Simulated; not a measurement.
# S on Mo(110): change of the work function

How does S on the hollow site change the work function of Mo(110) as the layer fills?

Program: an electronic-structure code. Level of theory: plane-wave DFT, PBE, built-in PAW. Results are calculated unless marked as measured.

Most raw output is cut from this account.

### 1. Set-up

The cell holds 4 atoms: 4 Mo. Its edges and angles: a = 2.728 Å, b = 2.728 Å, c = 24.682 Å, α = 90.0°, β = 90.0°, γ = 70.5°. Vacuum lies along c.

### 2. The clean slab

The bare slab comes first, as the zero from which every change is counted. The two lowest layers are held at bulk places and the upper ones relax. The dipole correction removes the false field that a one-sided slab makes across the periodic vacuum, so each face gets a flat vacuum level of its own.

File input.yaml:

```yaml
crystal:
  lattice:
    - [2.2273863607, -1.575, 0.0]
    - [2.2273863607, 1.575, 0.0]
    - [0.0, 0.0, 24.6821590822]
  atoms:
    - { symbol: Mo, position: [0.0, 0.0, 0.3646358477] }
    - { symbol: Mo, position: [0.5, 0.5, 0.4548786159] }
    - { symbol: Mo, position: [0.0, 0.0, 0.5451213841] }
    - { symbol: Mo, position: [0.5, 0.5, 0.6353641523] }
kpoints:
  mp_grid: { grid: [12, 12, 1] }
hamiltonian:
  xc: pbe
scf:
  occupations: { method: fermi_dirac, width: 0.1 }
  convergence: { dr2_threshold: 1.0e-08 }
efield:
  axis: 3
  dipole_correction: true
  ramp_position: 0.97
  ramp_width: 0.06
relax:
  f_tol: 0.02
  max_steps: 60
  constraints: [{ sites: [0, 1] }]
output:
  write_potential: true
  write_density: true
  volumetric_format: npy
```

The run is started by

```bash
$ dft run input.yaml --threads 4 --pin off --max-ram 6144MiB --backend cpu --events-out ev --progress --plain --runs-dir out
```

The job ended after 15 s (4 threads of Intel Xeon Platinum 8488C (Sapphire Rapids), shared host; peak memory 0.68 GiB; 56 s of CPU time).

The steps of the relaxation:

| step | energy less that of the first step (eV) | largest force component (eV/Å) |
| --- | --- | --- |
| 1 | 0.0000 | 0.6071 |
| 2 | 0.0156 | 0.8030 |
| 3 | -0.0210 | 0.1718 |
| 4 | -0.0224 | 0.0062 |

Relaxation step 2 was tried and not accepted.

Forces are held to the 4 operations that the run works with; a distortion that breaks them can't arise in this run.

The atoms that moved most (Å):

| atom | dx | dy | dz | length |
| --- | --- | --- | --- | --- |
| Mo4 | 0.000 | 0.000 | -0.059 | 0.059 |
| Mo3 | 0.000 | 0.000 | 0.022 | 0.022 |

Final coordinates:

```xyz
4
Lattice="2.2274 -1.5750 0.0000 2.2274 1.5750 0.0000 0.0000 0.0000 24.6822" Properties=species:S:1:pos:R:3
Mo    0.0000    0.0000    9.0000
Mo    2.2274    0.0000   11.2274
Mo    0.0000    0.0000   13.4770
Mo    2.2274    0.0000   15.6232
```

This step gave:

```
energy at zero smearing        : -19821.6053 eV
work function, upper face      : 4.598 eV
work function, lower face      : 4.696 eV
dipole along the normal        : 0.003788 e·Å
step between the vacuum levels : -0.09770 eV
```

Running mean over 2.227 Å of the planar mean; the ramp of the sawtooth is left out. Electron's electrostatic potential energy less the Fermi level against z:

```
z (Å)  electron's electrostatic potential energy less the Fermi level (eV)
  3.5                                                                 4.70
  4.0                                                                 4.69
  4.5                                                                 4.69
  5.0                                                                 4.68
  5.5                                                                 4.65
  6.0                                                                 4.55
  6.5                                                                 4.23
  7.0                                                                 3.21
  7.5                                                               -0.134
  8.0                                                                -5.98
  8.5                                                                -10.8
  9.0                                                                -12.4
  9.5                                                                -12.6
 10.0                                                                -12.7
 10.5                                                                -12.8
 11.0                                                                -12.9
 11.5                                                                -12.9
 12.0                                                                -12.7
 12.5                                                                -12.7
 13.0                                                                -12.8
 13.5                                                                -13.0
 14.0                                                                -13.4
 14.5                                                                -13.7
 15.0                                                                -13.3
 15.5                                                                -12.7
 16.0                                                                -11.5
 16.5                                                                -7.48
 17.0                                                                -1.49
 17.5                                                                 2.59
 18.0                                                                 3.99
 18.5                                                                 4.41
 19.0                                                                 4.54
 19.5                                                                 4.58
 20.0                                                                 4.59
 20.5                                                                 4.60
 21.0                                                                 4.60
 21.5                                                                 4.60
```

The relaxation took 4 steps and lowered the energy by 0.022 eV; the largest force on the free atoms ends at 0.0062 eV/Å.

The work function of the upper face is 4.60 eV.

### 3. Adsorbate added, k-mesh 6×6×1, coverage 0.25 ML

System of this step: Mo16S (S/Mo(110)). The cell holds 17 atoms: 16 Mo and 1 S. Cell: a = 5.456 Å, b = 5.456 Å, c = 26.819 Å, α = 90.0°, β = 90.0°, γ = 70.5°. Vacuum lies along c.

The clean slab as it ended is repeated in the plane and the adsorbate is set on one face; the cell's size fixes the coverage, and the k-mesh shrinks with it to keep the sampling density about even. Adsorbate and upper layers relax, since the dipole depends on the height.

File input.yaml:

```yaml
crystal:
  lattice:
    - [4.4547727214, -3.15, 0.0]
    - [4.4547727214, 3.15, 0.0]
    - [0.0, 0.0, 26.8191863892]
  atoms:
    - { symbol: Mo, position: [0.0, 0.0, 0.33558065] }
    - { symbol: Mo, position: [0.25, 0.25, 0.4186326236] }
    - { symbol: Mo, position: [0.0, 0.0, 0.5025136085] }
    - { symbol: Mo, position: [0.25, 0.25, 0.5825366078] }
    - { symbol: Mo, position: [0.0, 0.5, 0.33558065] }
    - { symbol: Mo, position: [0.25, 0.75, 0.4186326236] }
    - { symbol: Mo, position: [0.0, 0.5, 0.5025136085] }
    - { symbol: Mo, position: [0.25, 0.75, 0.5825366078] }
    - { symbol: Mo, position: [0.5, 0.0, 0.33558065] }
    - { symbol: Mo, position: [0.75, 0.25, 0.4186326236] }
    - { symbol: Mo, position: [0.5, 0.0, 0.5025136085] }
    - { symbol: Mo, position: [0.75, 0.25, 0.5825366078] }
    - { symbol: Mo, position: [0.5, 0.5, 0.33558065] }
    - { symbol: Mo, position: [0.75, 0.75, 0.4186326236] }
    - { symbol: Mo, position: [0.5, 0.5, 0.5025136085] }
    - { symbol: Mo, position: [0.75, 0.75, 0.5825366078] }
    - { symbol: S, position: [0.42, 0.42, 0.66441935] }
kpoints:
  mp_grid: { grid: [6, 6, 1] }
hamiltonian:
  xc: pbe
scf:
  occupations: { method: fermi_dirac, width: 0.1 }
  convergence: { dr2_threshold: 1.0e-08 }
efield:
  axis: 3
  dipole_correction: true
  ramp_position: 0.97
  ramp_width: 0.06
relax:
  f_tol: 0.02
  max_steps: 60
  constraints: [{ sites: [0, 1, 4, 5, 8, 9, 12, 13] }]
output:
  dos: { projected: true, e_range: [-8, 4] }
  write_potential: true
  write_density: true
  volumetric_format: npy
  elf: true
```

Run time: 3.2 min. Hardware: 4 threads; peak memory 3 GiB.

Step by step:

| step | energy less that of the first step (eV) | largest force component (eV/Å) |
| --- | --- | --- |
| 1 | 0.0000 | 3.2962 |
| 2 | -0.7060 | 1.8755 |
| 3 | -0.9745 | 0.4235 |
| 4 | -1.0417 | 0.2298 |
| 5 | -1.0636 | 0.0850 |
| 6 | -1.0661 | 0.1168 |
| 7 | -1.0686 | 0.0530 |
| 8 | -1.0689 | 0.0134 |

The run keeps the 2 symmetry operations that it works with, so distortions that break them were not tested.

The atoms that moved most (Å):

```
atom     dx      dy      dz  length
 S17  0.711   0.000  -0.470   0.853
 Mo8  0.001   0.085   0.018   0.086
Mo12  0.001  -0.085   0.018   0.086
 Mo3  0.001   0.000  -0.064   0.064
 Mo4  0.002   0.000   0.055   0.055
Mo16  0.000   0.000   0.055   0.055
 Mo7  0.000   0.000   0.032   0.032
Mo11  0.000   0.000   0.032   0.032
```

The relaxed structure:

```
Mo S
1.0
     4.45477   -3.15000    0.00000
     4.45477    3.15000    0.00000
     0.00000    0.00000   26.81919
Mo S
16 1
Direct
  0.00000 0.00000 0.33558
  0.25000 0.25000 0.41863
  0.00007 0.00007 0.50012
  0.25023 0.25023 0.58458
  0.00000 0.50000 0.33558
  0.25000 0.75000 0.41863
  0.99998 0.50005 0.50372
  0.23668 0.76352 0.58321
  0.50000 0.00000 0.33558
  0.75000 0.25000 0.41863
  0.50005 0.99998 0.50372
  0.76352 0.23668 0.58321
  0.50000 0.50000 0.33558
  0.75000 0.75000 0.41863
  0.49993 0.49993 0.50226
  0.75003 0.75003 0.58457
  0.49984 0.49984 0.64689
```

Numbers from this step:

```yaml
energy_at_zero_smearing: -80191.6375 eV
work_function_upper_face: 4.797 eV
work_function_lower_face: 4.655 eV
dipole_along_the_normal: -0.02205 e·Å
step_between_the_vacuum_levels: 0.1421 eV
```

Running mean over 2.227 Å of the planar mean; the ramp of the sawtooth is left out. The electron's electrostatic potential energy less the Fermi level by z:

z (Å), electron's electrostatic potential energy less the Fermi level (eV) and a bar from the least value:
```
        4        4.7 ##############################
        5        4.6 ##############################
        6        4.5 ##############################
        7        3.2 ###########################
        8       -6.0 ############
        9      -12.4 #
       10      -12.7 #
       11      -12.9 
       12      -12.7 #
       13      -12.8 #
       14      -13.1 
       15      -13.2 
       16      -12.5 #
       17       -4.0 ###############
       18        2.2 ##########################
       19        4.3 #############################
       20        4.8 ##############################
       21        4.8 ##############################
       22        4.8 ##############################
       23        4.8 ##############################
```

The density of states has structure finer than the step of the table below, so its rows give means over 0.25 eV, whole bins alone (the curve runs from -8 to 1.44 eV). Peaks (eV: height): -3.700: 27.3, -3.250: 34.5, -2.920: 36.8, -2.770: 31.6, -2.020: 26.5, -1.680: 27.1, 1.410: 28.6.

Density of states against energy, zero at the Fermi level; means over each step:

energy (eV), density of states (states/eV a cell) and a bar:
```
    -7.00        0.0 
    -6.75        0.2 
    -6.50        1.0 #
    -6.25        1.0 #
    -6.00        1.1 #
    -5.75        1.3 ##
    -5.50        3.0 ###
    -5.25        6.8 ########
    -5.00       11.8 ##############
    -4.75       18.8 ######################
    -4.50       19.6 #######################
    -4.25       19.3 ######################
    -4.00       17.4 ####################
    -3.75       23.7 ###########################
    -3.50       17.6 ####################
    -3.25       22.1 ##########################
    -3.00       25.6 ##############################
    -2.75       25.9 ##############################
    -2.50       18.8 ######################
    -2.25       20.3 #######################
    -2.00       21.9 #########################
    -1.75       23.8 ############################
    -1.50       22.8 ##########################
    -1.25       18.4 #####################
    -1.00       14.7 #################
    -0.75       12.1 ##############
    -0.50       12.7 ###############
    -0.25       12.2 ##############
     0.00       12.6 ###############
     0.25       17.3 ####################
     0.50       20.4 ########################
     0.75       22.3 ##########################
     1.00       23.8 ############################
     1.25       24.5 ############################
```

Projected DOS per atom over height of the atomic layer and energy from the Fermi level. Layers: Mo4 Mo4 Mo4 Mo4 S from below.

Ten even steps from '_' (0.00 states/eV) to '@' (2.61 states/eV), each cell a mean:
```
++++++++__
++++++++__
++----==__
==::::--__
==....--__
==::::--__
**----++..
**====++..
++======::
++++==++::
==****==--
--======::
==++==--::
::++++--**
..==++--@@
__....::==
__________
__________
__________
__________
__________
__________
```
Columns: height of the atomic layer (Å) from 9 to 17.3 (not evenly spaced); rows upwards: energy from the Fermi level (eV) from -7.96 to 1.45.

ELF in the ca plane at fractional y = 0.500, with atoms of Mo and S within 0.2 Å of it. It is the smooth field of the valence electrons, not physical close to the nuclei.

Ten even steps from '0' (0.00) to '9' (0.92), each cell a mean:
```
76673343343267675243344320000000000000000000
57752343334236752233333211000000000000000000
33323433334323322333333222210000000000000000
33334433334433333433333456542100000000000000
33323433334323322443235788875310000000000000
57752343334236752343237888998520000000000000
76673343343267674243257624998631000000000000
85574344343376475243357502999631000000000000
67763343343257773243247867998631000000000000
35532433334324532343236889987420000000000000
33333433334433323433334677764210000000000000
33323433334433323433333334321000000000000000
35532433334324542333333221000000000000000000
67763343333257774233333310000000000000000000
85574343343376476244344320000000000000000000
```
Columns run along c (16.0 Å, from fractional 0.32 to 0.91 of the cell), rows up along a (5.5 Å). Atoms in or near the plane, at fractional coordinates: Mo at (0.34, 0.00), Mo at (0.50, 0.00), Mo at (0.34, 0.50), Mo at (0.50, 0.50), S at (0.65, 0.50).

Valence density in the ca plane at fractional y = 0.500, with atoms of Mo and S within 0.2 Å of it. It is the smooth field of the valence electrons, not physical close to the nuclei.

Values in e/Å³, 8 rows by 16 columns, each cell a mean:
```
3.9 1.7 0.3 0.3 1.8 3.8 0.4 0.3 0.1 0.0 0.0 0.0 0.0 0.0 0.0 0.0
0.6 0.4 0.3 0.3 0.4 0.6 0.3 0.3 0.2 0.1 0.0 0.0 0.0 0.0 0.0 0.0
1.1 0.6 0.3 0.3 0.6 1.0 0.3 0.3 0.5 0.4 0.1 0.0 0.0 0.0 0.0 0.0
4.9 2.3 0.3 0.3 2.6 4.7 0.4 0.3 0.8 0.8 0.1 0.0 0.0 0.0 0.0 0.0
3.9 1.7 0.3 0.3 2.0 3.7 0.4 0.3 0.8 0.8 0.1 0.0 0.0 0.0 0.0 0.0
0.6 0.4 0.3 0.3 0.4 0.6 0.3 0.3 0.4 0.3 0.0 0.0 0.0 0.0 0.0 0.0
1.1 0.6 0.3 0.3 0.6 1.1 0.3 0.3 0.1 0.0 0.0 0.0 0.0 0.0 0.0 0.0
4.9 2.3 0.3 0.3 2.4 4.8 0.5 0.2 0.1 0.0 0.0 0.0 0.0 0.0 0.0 0.0
```
Columns run along c (16.0 Å, from fractional 0.32 to 0.91 of the cell), rows up along a (5.5 Å). Atoms in or near the plane, at fractional coordinates: Mo at (0.34, 0.00), Mo at (0.50, 0.00), Mo at (0.34, 0.50), Mo at (0.50, 0.50), S at (0.65, 0.50).

Electrostatic potential energy in the ca plane at fractional y = 0.500, with atoms of Mo and S within 0.2 Å of it. With pseudopotentials it is smooth inside the atoms' cores, unlike the true potential.

Ten even steps from '0' (-69 eV) to '9' (9 eV), each cell a mean:
```
20026999999840015899999999999999999999999999
53358999999863347999999999999999999999999999
87789999899987788999999999999999999999999999
98899998899998889999899999999999999999999999
87789999899987788999999988999999999999999999
53358999999863247999998755799999999999999999
20026999999730015899997444589999999999999999
10016899999730005899997455589999999999999999
41137999999851026899998544689999999999999999
75578999999976568999999877899999999999999999
98889998899998889999899999999999999999999999
88889998899998889999899999999999999999999999
75578999999976568999999999999999999999999999
31137999999851026899999999999999999999999999
10016899999730004899999999999999999999999999
```
Columns run along c (16.0 Å, from fractional 0.32 to 0.91 of the cell; values clipped at the 3rd and 97th percentile), rows up along a (5.5 Å). Atoms in or near the plane, at fractional coordinates: Mo at (0.34, 0.00), Mo at (0.50, 0.00), Mo at (0.34, 0.50), Mo at (0.50, 0.50), S at (0.65, 0.50).

The relaxation took 8 steps and lowered the energy by 1.1 eV; the largest force on the free atoms ends at 0.013 eV/Å.

By hand: a sheet of dipoles makes a step −p/(ε₀A) in the electron's potential. With e/ε₀ = 180.95 V·Å, p = -0.02205 e·Å and A = 28.07 Å², that is −180.95 × (-0.02205) / 28.07 = +0.142 eV, and the two vacuum levels of the run differ by +0.142 eV.

The covered face has 4.80 eV, +0.20 eV against the clean one; the bare back face has moved by -0.04 eV, a measure of how thin the slab is.

### 4. Adsorbate added, k-mesh 12×12×1, coverage 1 ML

System of this step: Mo4S (S/Mo(110)). The cell holds 5 atoms: 4 Mo and 1 S. Cell: a = 2.728 Å, b = 2.728 Å, c = 26.819 Å, α = 90.0°, β = 90.0°, γ = 70.5°. Vacuum lies along c.

Another coverage, to see how the dipoles act on each other as their distance changes.

input.yaml, the sections that differ from step 3:

```yaml
crystal:
  lattice:
    - [2.2273863607, -1.575, 0.0]
    - [2.2273863607, 1.575, 0.0]
    - [0.0, 0.0, 26.8191863892]
  atoms:
    - { symbol: Mo, position: [0.0, 0.0, 0.33558065] }
    - { symbol: Mo, position: [0.5, 0.5, 0.4186326236] }
    - { symbol: Mo, position: [0.0, 0.0, 0.5025136085] }
    - { symbol: Mo, position: [0.5, 0.5, 0.5825366078] }
    - { symbol: S, position: [0.84, 0.84, 0.66441935] }
kpoints:
  mp_grid: { grid: [12, 12, 1] }
relax:
  f_tol: 0.02
  max_steps: 60
  constraints: [{ sites: [0, 1] }]
output:
  write_potential: true
  write_density: true
  volumetric_format: npy
# hamiltonian, scf, efield: as in step 3
```

The job ended after 25 s (4 threads; peak memory 0.69 GiB).

The steps of the relaxation:

| step | energy less that of the first step (eV) | largest force component (eV/Å) |
| --- | --- | --- |
| 1 | 0.0000 | 1.8648 |
| 2 | -0.5566 | 1.5823 |
| 3 | -0.5699 | 2.9312 |
| 4 | -0.7513 | 0.4476 |
| 5 | -0.7615 | 0.1714 |
| 6 | -0.7661 | 0.0172 |

Forces are held to the 2 operations that the run works with; a distortion that breaks them can't arise in this run.

The atoms that moved most (Å):

```
atom     dx     dy      dz  length
  S5  0.152  0.000  -0.381   0.410
 Mo4  0.072  0.000   0.133   0.152
 Mo3  0.017  0.000  -0.006   0.018
```

Final coordinates:

```cif
data_structure
_symmetry_space_group_name_H-M 'P 1'
_symmetry_Int_Tables_number 1
_cell_length_a 2.7280
_cell_length_b 2.7280
_cell_length_c 26.8192
_cell_angle_alpha 90.000
_cell_angle_beta 90.000
_cell_angle_gamma 70.529
_cell_volume 188.17
loop_
_atom_site_label
_atom_site_type_symbol
_atom_site_fract_x
_atom_site_fract_y
_atom_site_fract_z
_atom_site_occupancy
Mo1 Mo 0.00000 0.00000 0.33558 1
Mo2 Mo 0.50000 0.50000 0.41863 1
Mo3 Mo 0.00392 0.00392 0.50231 1
Mo4 Mo 0.51608 0.51608 0.58751 1
S5 S 0.87419 0.87419 0.65022 1
```

Numbers from this step:

```yaml
energy_at_zero_smearing: -20725.1782 eV
work_function_upper_face: 4.827 eV
work_function_lower_face: 4.633 eV
dipole_along_the_normal: -0.007527 e·Å
step_between_the_vacuum_levels: 0.1941 eV
```

Running mean over 2.227 Å of the planar mean; the ramp of the sawtooth is left out. Electron's electrostatic potential energy less the Fermi level against z:

```csv
z (Å),electron's electrostatic potential energy less the Fermi level (eV)
4,4.63
5,4.62
6,4.49
7,3.18
8,-5.98
9,-12.4
10,-12.7
11,-12.8
12,-12.6
13,-12.6
14,-12.4
15,-12.3
16,-14.4
17,-11.2
18,-4.10
19,2.70
20,4.73
21,4.82
22,4.83
23,4.83
```

The relaxation took 6 steps and lowered the energy by 0.77 eV; the largest force on the free atoms ends at 0.017 eV/Å.

The covered face has 4.83 eV, +0.23 eV against the clean one; the bare back face has moved by -0.06 eV, a measure of how thin the slab is.

### 5. Work function against coverage

This step: plane-wave DFT, PBE, built-in PAW; work function against coverage.

The runs are now put side by side.

This step gave:

- work function of the clean face: 4.598 eV
- largest change of the work function: 0.2287 eV

Table of work function of the covered face by coverage:

| coverage (adsorbates/nm²) | work function of the covered face (eV) |
| --- | --- |
| 0.00 | 4.60 |
| 3.56 | 4.80 |
| 14.25 | 4.83 |

The dipole per adsorbate comes from the change of the cell's dipole. Coverage, by row:

```csv
coverage (1/nm²),coverage (ML),work function (eV),change (eV),"dipole per adsorbate, positive end outwards (debye)",mean height of the added atoms over the highest substrate atom (Å)
3.563,0.25,4.797,0.199,-0.179,1.671
14.25,1,4.827,0.2287,-0.054,1.682
```

### 6. Results

```
work function of the clean face                        : 4.60 eV
work function at 0.25 ML                               : 4.80 eV
work function at 1 ML                                  : 4.83 eV
dipole per adsorbate at 0.25 ML, positive end outwards : -0.18 D
```

S raises the work function of Mo(110) at the lowest coverage, by 0.20 eV: the adsorbate layer has its negative end outwards. At the highest coverage the adsorbates are pressed to about 2.7 Å, closer than unbonded atoms of this kind usually come, so a real layer may not reach it. The slab has 4 layers, at the tabulated experimental lattice constant, one starting site was run, and quantum-size effects of a slab this thin can reach one or two tenths of an eV.

[Logs are printed without paths, hosts, clocks, repeated set-up lines and the standing remarks that a program may print on its own settings, such as how far it seeks lower states.]

[Hosts, paths, dates, database ids (printed as entryN), source tags and the programs' standing remarks are cut or masked in the printed files.]

[Maps of the electrostatic potential energy from the program leave out the sawtooth potential of an applied field or a dipole correction, so their vacuum need not be flat; planar profiles and work functions include it.]

[The density of states shown here was stored with 400 of the rows of the run's finer table, so its peaks can read low, often by over a quarter, or be missed, and its means over a window can be off by a tenth or more.]
